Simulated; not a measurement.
# 2H-WSeTe monolayer in a perpendicular field

What dipole does a perpendicular field induce in the 2H-WSeTe monolayer, and does the gap follow? A positive field points along +c.

Program: an electronic-structure code. Level of theory: plane-wave DFT, PBE-D3(BJ), built-in PAW (set soft_1); PAW set soft_1. Results are calculated unless marked as measured.

**1. Set-up**

The cell holds 3 atoms: 1 Te, 1 W and 1 Se. Cell: a = 3.435 Å, b = 3.435 Å, c = 38.758 Å, α = 90.0°, β = 90.0°, γ = 120.0°. Vacuum lies along c.

**2. Relaxation**

The starting cell is a guess, so the in-plane lattice and the atoms are relaxed first, with the slab cut off from its images along the normal.

Contents of input.yaml:

```yaml
crystal:
  lattice:
    - [3.435, 0.0, 0.0]
    - [-1.7175, 2.974797262, 0.0]
    - [0.0, 0.0, 38.7575467564]
  atoms:
    - { symbol: Te, position: [0.3333333333, 0.6666666667, 0.4502348951] }
    - { symbol: W, position: [0.0, 0.0, 0.5033325073] }
    - { symbol: Se, position: [0.3333333333, 0.6666666667, 0.5497651049] }
  periodic: [true, true, false]
kpoints:
  mp_grid: { grid: [12, 12, 1] }
hamiltonian:
  xc: pbe
  dispersion: d3bj
  pseudopotentials: { kind: paw, paw: { folder: soft_1 } }
scf:
  occupations: { method: fermi_dirac, width: 0.05 }
  convergence: { dr2_threshold: 1.0e-09 }
relax:
  f_tol: 0.004
  max_steps: 90
  cell: {}
output:
  write_potential: true
  write_density: true
  volumetric_format: npy
```

Run with:

```
dft run input.yaml --threads 2 --pin off --max-ram 3072MiB --backend cpu --events-out ev --progress --plain --runs-dir out
```

Numbers of over 12 decimals in the logs are rounded to 6 here.

The log of the run:

```text
Warning: relax.cell: scf.convergence.dr2_threshold = 1e-9 eV is looser than the 1.56224286292e-10 eV advised for a relaxation that steers and ends on the stress (1e-10 eV for each atom of the cell: 3, times the square of relax.cell.stress_2d_tol = 0.05 N/m over 13.9 Å (the atoms' height at the walk's start and 5 Å past either face), 3.608e-2 GPa, over a crystal's default 0.05). What an SCF threshold leaves in a stress goes as its square root, and in the free energy as the threshold itself, and one threshold admits the most on a small cell: [figures from the program's tests cut] Set scf.convergence.dr2_threshold to 1.56224286292e-10 eV or tighter. [rest of the remark cut]
Engine: dft, aarch64-unknown-linux-gnu
Pseudopotentials: kind: paw
Pseudopotential: Te, paw, valence charge 16, recommended cutoff 420 eV (normal), soft_1/Te.paw
Pseudopotential: W, paw, valence charge 14, recommended cutoff 420 eV (normal), soft_1/W.paw
Pseudopotential: Se, paw, valence charge 16, recommended cutoff 420 eV (normal), soft_1/Se.paw
Functional definition: PBE
  parameter kappa = 0.804
  parameter beta = 0.066725
  exchange = pbe_x(kappa = kappa, mu = beta*pi^2/3)
  correlation = pbe_c(beta = beta)
Crystal: 3 atoms, lattice volume = 396.041 Å³
Basis set: ecut = 420 eV, 7713 PW (Γ), exchange–correlation on 48×48×540 points (8 copies of the dense FFT grid, shifted against one another)
Bands: 28, of which v1, the nominal top of the filled ones, is band 23 counted from 1 (22 counted from 0)
Symmetry: 6 space group operations
Space group: P3m1 (ITA 156), of the structure as read, at distance tolerance 7.3e-5 Å
k-points: 19 of 144 (time reversal used)
Non-local potential: Te, projectors of the file, l = 0: 2, l = 1: 2, l = 2: 2, l = 3: 1
Non-local potential: W, projectors of the file, l = 0: 3, l = 1: 2, l = 2: 2, l = 3: 1
Non-local potential: Se, projectors of the file, l = 0: 2, l = 1: 2, l = 2: 3, l = 3: 1
PAW form: soft (Blöchl's): semilocal exchange-correlation on the pseudo side does not see the compensation charge
PAW one-centre angular grid: Te, 590 points (default); XC on 64 Gauss nodes
PAW one-centre angular grid: W, 590 points (default); XC on 64 Gauss nodes
PAW one-centre angular grid: Se, 590 points (default); XC on 64 Gauss nodes
Initial density: superposition of atomic densities (neutral atoms: chi_scale 0, normalization atom)
Initial wavefunctions: pseudopotential atomic-orbital guess
Functional: x = pbe(κ = 0.804, μ = 0.219515), c = pbe(β = 0.066725)
SCF iter   1: F=—  HF=-22836.884713 eV  |F-HF|=—  |Δ(HF+E_count)|=         —  Δρ=1.25e-2  dr2=2.28e0  ethr=3.10e-3  ⟨swp⟩=16.5  Hψ=3975  notcnv=0
preconditioner: auto → Resta (q_TF=auto, 1.906 Å⁻¹)  ε∞=2.1  [insulator: Δε(μ)=1.205 eV  Ē_g=7.640 eV  σ=0.050 eV  W_gap=1.00  n_scr=22 (ndim 8)  ℏωp=7.9 eV  f_vac=0.790  D(μ)=0.00/eV (n_scr^D=0)  ε∞_Penn≈2.1  vacuum switching on, ρ_ref=4.2e-3 e/Å³]
SCF iter   2: F=—  HF=-22837.100159 eV  |F-HF|=—  |Δ(HF+E_count)|=   2.15e-1  Δρ=1.25e-2  dr2=8.03e0  ethr=3.10e-3  ⟨swp⟩=5.2  Hψ=1279  notcnv=0  defer=3  recentre
SCF iter   3: F=—  HF=-22836.662690 eV  |F-HF|=—  |Δ(HF+E_count)|=   4.37e-1  Δρ=8.30e-3  dr2=1.25e0  ethr=3.10e-3  ⟨swp⟩=4.6  Hψ=1393  notcnv=0  defer=2
SCF iter   4: F=—  HF=-22836.519232 eV  |F-HF|=—  |Δ(HF+E_count)|=   1.43e-1  Δρ=3.14e-3  dr2=5.12e-2  ethr=2.72e-3  ⟨swp⟩=3.2  Hψ=920  notcnv=0  defer=3
SCF iter   5: F=—  HF=-22836.514054 eV  |F-HF|=—  |Δ(HF+E_count)|=   5.18e-3  Δρ=1.41e-3  dr2=9.90e-3  ethr=1.11e-4  ⟨swp⟩=3.4  Hψ=1233  notcnv=0  defer=3
SCF iter   6: F=—  HF=-22836.512890 eV  |F-HF|=—  |Δ(HF+E_count)|=   1.16e-3  Δρ=4.41e-4  dr2=5.68e-4  ethr=2.15e-5  ⟨swp⟩=3.3  Hψ=972  notcnv=0  defer=3
SCF iter   7: F=—  HF=-22836.512991 eV  |F-HF|=—  |Δ(HF+E_count)|=   1.01e-4  Δρ=1.55e-4  dr2=6.79e-5  ethr=1.23e-6  ⟨swp⟩=3.4  Hψ=1110  notcnv=0  defer=3
SCF iter   8: F=—  HF=-22836.513002 eV  |F-HF|=—  |Δ(HF+E_count)|=   1.16e-5  Δρ=5.24e-5  dr2=1.68e-5  ethr=1.48e-7  ⟨swp⟩=3.6  Hψ=1121  notcnv=0  defer=3
SCF iter   9: F=—  HF=-22836.513005 eV  |F-HF|=—  |Δ(HF+E_count)|=   3.04e-6  Δρ=8.63e-6  dr2=5.59e-7  ethr=3.65e-8  ⟨swp⟩=2.6  Hψ=876  notcnv=0  defer=3
SCF iter  10: F=—  HF=-22836.512933 eV  |F-HF|=—  |Δ(HF+E_count)|=   7.28e-5  Δρ=4.59e-6  dr2=2.07e-7  ethr=1.21e-9  ⟨swp⟩=3.4  Hψ=1031  notcnv=0  defer=3
SCF iter  11: F=—  HF=-22836.512933 eV  |F-HF|=—  |Δ(HF+E_count)|=   8.07e-8  Δρ=2.50e-6  dr2=8.86e-8  ethr=4.50e-10  ⟨swp⟩=3.5  Hψ=1037  notcnv=0  defer=3
SCF iter  12: F=—  HF=-22836.512933 eV  |F-HF|=—  |Δ(HF+E_count)|=   4.41e-9  Δρ=1.00e-6  dr2=1.72e-8  ethr=1.93e-10  ⟨swp⟩=1.9  Hψ=659  notcnv=0  defer=3
SCF iter  13: F=-22836.512933 eV  HF=-22836.512933 eV  |F-HF|=6.37e-10  |Δ(HF+E_count)|=   3.70e-9  Δρ=2.88e-7  dr2=9.61e-10  ethr=2.17e-12  ⟨swp⟩=12.4  Hψ=4787  notcnv=0
SCF 1 converged in 13 iterations: F = -22836.512933 eV  dr2 = 9.61e-10
  greatest PAW one-centre occupation: 1.000 electrons in one spin orbital (limit 2), on the Se atom at site 2 (counted from 0), in its partial waves of l = 2
relax step   1: F+E_penalty+E_count = -22836.51293274 eV  Δ(F+E_penalty+E_count) = +0.000e0 eV  max|allowed force component| = 2.353e0 eV/Å  Δτ_max = 0.0000 Å  P = -5.957 N/m  Ω = 396.041 Å³  fix = [c, alpha, beta]  reactions: c -0.000 N/m  (13 SCF iters, accepted)
Crystal: 3 atoms, lattice volume = 391.809 Å³
Basis set: ecut = 420 eV, 7665 PW (Γ), exchange–correlation on 48×48×540 points (8 copies of the dense FFT grid, shifted against one another)
Initial density: handed on by an earlier stage of this run
Initial wavefunctions: those handed on with the density
iter 1 solved again at ethr=7.11e-4 eV; its pass at ethr=3.10e-3 eV (dr2=3.27e-1 eV) is discarded
SCF iter   1: F=—  HF=-22837.030380 eV  |F-HF|=—  |Δ(HF+E_count)|=         —  Δρ=6.57e-3  dr2=3.29e-1  ethr=7.11e-4  ⟨swp⟩=2.0  Hψ=4063  notcnv=0
preconditioner: auto → Resta (q_TF=auto, 1.909 Å⁻¹)  ε∞=2.0  [insulator: Δε(μ)=1.279 eV  Ē_g=8.089 eV  σ=0.050 eV  W_gap=1.00  n_scr=22 (ndim 8)  ℏωp=8.0 eV  f_vac=0.806  D(μ)=0.00/eV (n_scr^D=0)  ε∞_Penn≈2.0  vacuum switching on, ρ_ref=4.7e-3 e/Å³]
SCF iter   2: F=—  HF=-22837.043536 eV  |F-HF|=—  |Δ(HF+E_count)|=   1.32e-2  Δρ=5.42e-3  dr2=5.20e-1  ethr=7.11e-4  ⟨swp⟩=4.4  Hψ=1041  notcnv=0
SCF iter   3: F=—  HF=-22836.983700 eV  |F-HF|=—  |Δ(HF+E_count)|=   5.98e-2  Δρ=2.28e-3  dr2=3.66e-2  ethr=7.11e-4  ⟨swp⟩=4.1  Hψ=1129  notcnv=0  defer=4
SCF iter   4: F=—  HF=-22836.983137 eV  |F-HF|=—  |Δ(HF+E_count)|=   5.63e-4  Δρ=1.34e-3  dr2=4.69e-2  ethr=7.96e-5  ⟨swp⟩=4.0  Hψ=1003  notcnv=0  defer=4
[...]
relax step   2: F+E_penalty+E_count = -22836.97899026 eV  Δ(F+E_penalty+E_count) = -4.661e-1 eV  max|allowed force component| = 3.720e-1 eV/Å  Δτ_max = 0.1975 Å  P = -0.216 N/m  Ω = 391.809 Å³  energy of the carried Pulay correction = +1.485e-4 eV  fix = [c, alpha, beta]  reactions: c -0.000 N/m  (11 SCF iters, accepted)
Crystal: 3 atoms, lattice volume = 387.057 Å³
Basis set: ecut = 420 eV, 7593 PW (Γ), exchange–correlation on 48×48×540 points (8 copies of the dense FFT grid, shifted against one another)
iter 1 solved again at ethr=5.58e-6 eV; its pass at ethr=3.10e-3 eV (dr2=2.57e-3 eV) is discarded
SCF iter   1: F=—  HF=-22836.987462 eV  |F-HF|=—  |Δ(HF+E_count)|=         —  Δρ=7.88e-4  dr2=2.33e-3  ethr=5.58e-6  ⟨swp⟩=3.3  Hψ=4355  notcnv=0
preconditioner: auto → Resta (q_TF=auto, 1.913 Å⁻¹)  ε∞=2.0  [insulator: Δε(μ)=1.477 eV  Ē_g=8.143 eV  σ=0.050 eV  W_gap=1.00  n_scr=22 (ndim 8)  ℏωp=8.0 eV  f_vac=0.803  D(μ)=0.00/eV (n_scr^D=0)  ε∞_Penn≈2.0  vacuum switching on, ρ_ref=4.8e-3 e/Å³]
SCF iter   2: F=—  HF=-22836.986959 eV  |F-HF|=—  |Δ(HF+E_count)|=   5.03e-4  Δρ=3.49e-4  dr2=8.08e-4  ethr=5.07e-6  ⟨swp⟩=3.3  Hψ=915  notcnv=0
SCF iter   3: F=—  HF=-22836.987150 eV  |F-HF|=—  |Δ(HF+E_count)|=   1.91e-4  Δρ=3.20e-4  dr2=3.17e-3  ethr=1.76e-6  ⟨swp⟩=3.3  Hψ=882  notcnv=0  recentre
SCF iter   4: F=—  HF=-22836.986891 eV  |F-HF|=—  |Δ(HF+E_count)|=   2.60e-4  Δρ=1.17e-4  dr2=9.26e-5  ethr=1.76e-6  ⟨swp⟩=2.8  Hψ=724  notcnv=0
SCF iter   5: F=—  HF=-22836.986887 eV  |F-HF|=—  |Δ(HF+E_count)|=   3.84e-6  Δρ=6.62e-5  dr2=6.21e-5  ethr=2.01e-7  ⟨swp⟩=3.3  Hψ=862  notcnv=0
SCF iter   6: F=—  HF=-22836.986887 eV  |F-HF|=—  |Δ(HF+E_count)|=   9.16e-8  Δρ=1.70e-5  dr2=8.64e-7  ethr=1.35e-7  ⟨swp⟩=2.7  Hψ=705  notcnv=0
SCF iter   7: F=—  HF=-22836.986819 eV  |F-HF|=—  |Δ(HF+E_count)|=   6.80e-5  Δρ=4.30e-6  dr2=2.98e-7  ethr=1.88e-9  ⟨swp⟩=4.1  Hψ=1167  notcnv=0
SCF iter   8: F=—  HF=-22836.986819 eV  |F-HF|=—  |Δ(HF+E_count)|=   1.52e-9  Δρ=1.71e-6  dr2=2.47e-8  ethr=6.48e-10  ⟨swp⟩=2.3  Hψ=653  notcnv=0
SCF iter   9: F=-22836.986819 eV  HF=-22836.986819 eV  |F-HF|=2.68e-9  |Δ(HF+E_count)|=   1.41e-8  Δρ=3.58e-7  dr2=5.79e-10  ethr=2.17e-12  ⟨swp⟩=12.2  Hψ=4997  notcnv=0
SCF 3 converged in 9 iterations: F = -22836.986819 eV  dr2 = 5.79e-10
  Residual-converged pass: ⟨swp⟩=1.1  Hψ=611  notcnv=0  max |occ|·‖R‖ = 7.0e-9 eV (tolerance 1.0e-8 eV)  dr2=5.79e-10  dr2_onsite=1.50e-10  max |Δocc| = 3.0e-19
relax step   3: F+E_penalty+E_count = -22836.98681875 eV  Δ(F+E_penalty+E_count) = -7.828e-3 eV  max|allowed force component| = 7.047e-2 eV/Å  Δτ_max = 0.0308 Å  P = -0.129 N/m  Ω = 387.057 Å³  energy of the carried Pulay correction = +3.170e-4 eV  fix = [c, alpha, beta]  reactions: c -0.000 N/m  (9 SCF iters, accepted)
[...]
relax step   4: F+E_penalty+E_count = -22836.98707444 eV  Δ(F+E_penalty+E_count) = -2.557e-4 eV  max|allowed force component| = 3.468e-3 eV/Å  Δτ_max = 0.0041 Å  P = +0.010 N/m  Ω = 387.043 Å³  energy of the carried Pulay correction = +3.176e-4 eV  fix = [c, alpha, beta]  reactions: c +0.000 N/m  (8 SCF iters, accepted)
Initial wavefunctions: pseudopotential atomic-orbital guess (no wavefunctions were taken with the density)
iter 1 solved again at ethr=1.68e-7 eV; its pass at ethr=3.10e-3 eV (dr2=7.73e-5 eV) is discarded
SCF iter   1: F=—  HF=-22836.986772 eV  |F-HF|=—  |Δ(HF+E_count)|=         —  Δρ=1.49e-5  dr2=1.69e-7  ethr=1.68e-7  ⟨swp⟩=6.7  Hψ=6359  notcnv=0
preconditioner: auto → Resta (q_TF=auto, 1.913 Å⁻¹)  ε∞=2.0  [insulator: Δε(μ)=1.481 eV  Ē_g=8.148 eV  σ=0.050 eV  W_gap=1.00  n_scr=22 (ndim 8)  ℏωp=8.0 eV  f_vac=0.803  D(μ)=0.00/eV (n_scr^D=0)  ε∞_Penn≈2.0  vacuum switching on, ρ_ref=4.8e-3 e/Å³]
SCF iter   2: F=—  HF=-22836.986697 eV  |F-HF|=—  |Δ(HF+E_count)|=   7.54e-5  Δρ=7.36e-6  dr2=3.91e-8  ethr=3.67e-10  ⟨swp⟩=4.7  Hψ=1507  notcnv=0
SCF iter   3: F=—  HF=-22836.986697 eV  |F-HF|=—  |Δ(HF+E_count)|=   4.66e-8  Δρ=2.20e-6  dr2=1.07e-7  ethr=8.49e-11  ⟨swp⟩=3.9  Hψ=1204  notcnv=0
SCF iter   4: F=—  HF=-22836.986697 eV  |F-HF|=—  |Δ(HF+E_count)|=   6.61e-9  Δρ=1.27e-6  dr2=2.77e-8  ethr=8.49e-11  ⟨swp⟩=2.6  Hψ=700  notcnv=0
SCF iter   5: F=—  HF=-22836.986697 eV  |F-HF|=—  |Δ(HF+E_count)|=  9.75e-10  Δρ=5.55e-7  dr2=1.45e-9  ethr=6.01e-11  ⟨swp⟩=2.2  Hψ=671  notcnv=0
SCF iter   6: F=-22836.986697 eV  HF=-22836.986697 eV  |F-HF|=7.64e-11  |Δ(HF+E_count)|=  7.28e-11  Δρ=2.32e-7  dr2=1.43e-10  ethr=2.17e-12  ⟨swp⟩=18.2  Hψ=4411  notcnv=0
SCF 5 converged in 6 iterations: F = -22836.986697 eV  dr2 = 1.43e-10
relax step   5: F+E_penalty+E_count = -22836.98669665 eV  Δ(F+E_penalty+E_count) = +3.778e-4 eV  max|allowed force component| = 3.439e-3 eV/Å  Δτ_max = 0.0000 Å  P = +0.013 N/m  Ω = 387.043 Å³  fix = [c, alpha, beta]  reactions: c +0.000 N/m  stress off target by 1.32e-2 N/m on what of the cell is left free  SCF on the basis re-selected at this cell (its energy is not comparable with the rows above)  (6 SCF iters)
basis re-selected at this cell: Δ(F+E_penalty+E_count) = +3.778e-4 eV, ΔP = +0.003 N/m vs the last step (what re-selecting the basis moved, of the pressure what is left beyond the Pulay correction that the steps carried, after the strain that the cell walked since its last selection, with what the two solves' SCF thresholds leave and, on support functions, any second-order correction that the steps lacked; it is no m [...]
SCF converged after 6 iterations
Free energy (F): -22836.986697 eV
Harris-Foulkes:  -22836.986697 eV  (|F-HF|=7.64e-11)
Internal energy: -22836.986697 eV  (E = F + TS)
E sigma→0 (E₀):  -22836.986697 eV
Entropy (-TS):   -0.000000 eV (-0.000 meV/atom)
Fermi energy:    -4.200325 eV
--- Per-component energies (eV) ---
  E_band       = -1530.165755
  E_kinetic    = 706.034097
  E_local      = -156295.810814  (includes V_loc(G=0)·N_el)
  E_nonlocal   = -312.519668
  E_hartree    = 77771.968703
  E_xc         = -475.343404
  E_vxc        = -423.898058  (∫ρ·V_xc dr)
  E_paw        = -15380.077238  (= ΣΔE_a)
  E_vpaw       = -747.910211  (= ΣTr[D̂ρ^β])
  E_aug_tail   = -0.000119  (compensation charges beyond the density's cutoff)
  E_ewald      = 71149.852343
  E_disp       = -1.090596  (pairwise vdW)
  E_smearing   = -0.000000  (= −TS)
  E_closure    = 0.000000  (closes the sum)
  Σ components = -22836.986697   (vs F -22836.986697, Δ=0.00e0)
--- Forces (eV/Å), atoms counted from 1 ---
  atom   1  Te     0.00000000    -0.00000000    -0.00266797
  atom   2  W     -0.00000000     0.00000000     0.00343869
  atom   3  Se     0.00000000    -0.00000000    -0.00077244
  max |Σ_I F_I| component: 1.72e-6 eV/Å
--- 2D stress c σ (N/m, compression-positive) ---
        0.013177       0.000000       0.000000
       -0.000000       0.013177       0.000000
        0.000000       0.000000       0.000000
  P = ½ c Tr σ = 0.0132 N/m
--- Band table (eV; the first three rows and the last of 19) ---
  k-point 0: bands = [... 19 lower, -7.0395, -5.6770, -5.6770, -5.1874, -1.9759, -1.9759, -1.1588, -1.1588, ... 1 higher]
  k-point 1: bands = [... 19 lower, -6.9804, -5.8253, -5.8028, -5.1791, -2.2604, -1.9335, -1.7641, -1.2463, ... 1 higher]
  k-point 2: bands = [... 19 lower, -6.8961, -6.1673, -6.0060, -5.3283, -2.7794, -2.3330, -2.1058, -1.1798, ... 1 higher]
  k-point 18: bands = [... 19 lower, -8.3140, -8.1831, -6.9885, -4.8997, -3.4148, -2.5089, -1.6114, -0.1699, ... 1 higher]
  the weakly bound empty levels are not read free of the cell's end (no_gap_told)
--- Relaxed structure (4 steps of the walk, 4 accepted, 1 SCFs on fresh bases) ---
  F+E_penalty+E_count = -22836.98669665 eV   max|allowed force component| = 3.439e-3 eV/Å   (the final SCF, on the basis selected at the relaxed cell)
  cell:  # Å, volume = 387.0425 Å³
    - [3.395751, 0, 0]
    - [-1.697876, 2.940807, 0]
    - [0, 0, 38.7575467564]
  atoms:
    - { symbol: Te, position: [0.333333, 0.666667, 0.454719] }
    - { symbol: W, position: [-1.0905103186487734e-19, -3.700743415524894e-17, 0.503257] }
    - { symbol: Se, position: [0.333333, 0.666667, 0.545357] }
```

Wall time 64 s (2 threads of Arm Neoverse V1, shared host); peak memory 0.65 GiB.

Relaxation path:

```csv
step,energy less that of the first step (eV),largest force component (eV/Å),volume (Å³)
1,0.0000,2.3532,396.04
2,-0.4661,0.3720,391.81
3,-0.4739,0.0705,387.06
4,-0.4741,0.0035,387.04
5*,-0.4738,0.0034,387.04
```

Relaxation steps marked * repeat the geometry before them on a plane-wave basis chosen anew for their cell, so energy and pressure can jump there.

The run keeps the 6 symmetry operations that it works with, so distortions that break them were not tested.

```csv
cell as run,before,after,change
a (Å),3.435,3.396,-1.1 %
b (Å),3.435,3.396,-1.1 %
```

The atoms that moved most (Å, along periodic axes as changes of fractional coordinates times the final cell, across vacuum about the mean position):

```csv
atom,dx,dy,dz,length
Te1,0.000,0.000,0.174,0.174
Se3,0.000,0.000,-0.171,0.171
```

The relaxed structure:

```xyz
3
Lattice="3.3958 0.0000 0.0000 -1.6979 2.9408 0.0000 0.0000 0.0000 38.7575" Properties=species:S:1:pos:R:3
Te    0.0000    1.9605   17.6238
W     0.0000    0.0000   19.5050
Se    0.0000    1.9605   21.1367
```

The lattice constant a goes from 3.435 to 3.396 Å.

(Part 1 of 2 ends here.)

[Logs are printed without paths, hosts, clocks, repeated set-up lines and the standing remarks that a program may print on its own settings, such as how far it seeks lower states.]

[Hosts, paths, dates, database ids (printed as entryN), source tags and the programs' standing remarks are cut or masked in the printed files.]

[Maps of the electrostatic potential energy from the program leave out the sawtooth potential of an applied field or a dipole correction, so their vacuum need not be flat; planar profiles and work functions include it.]
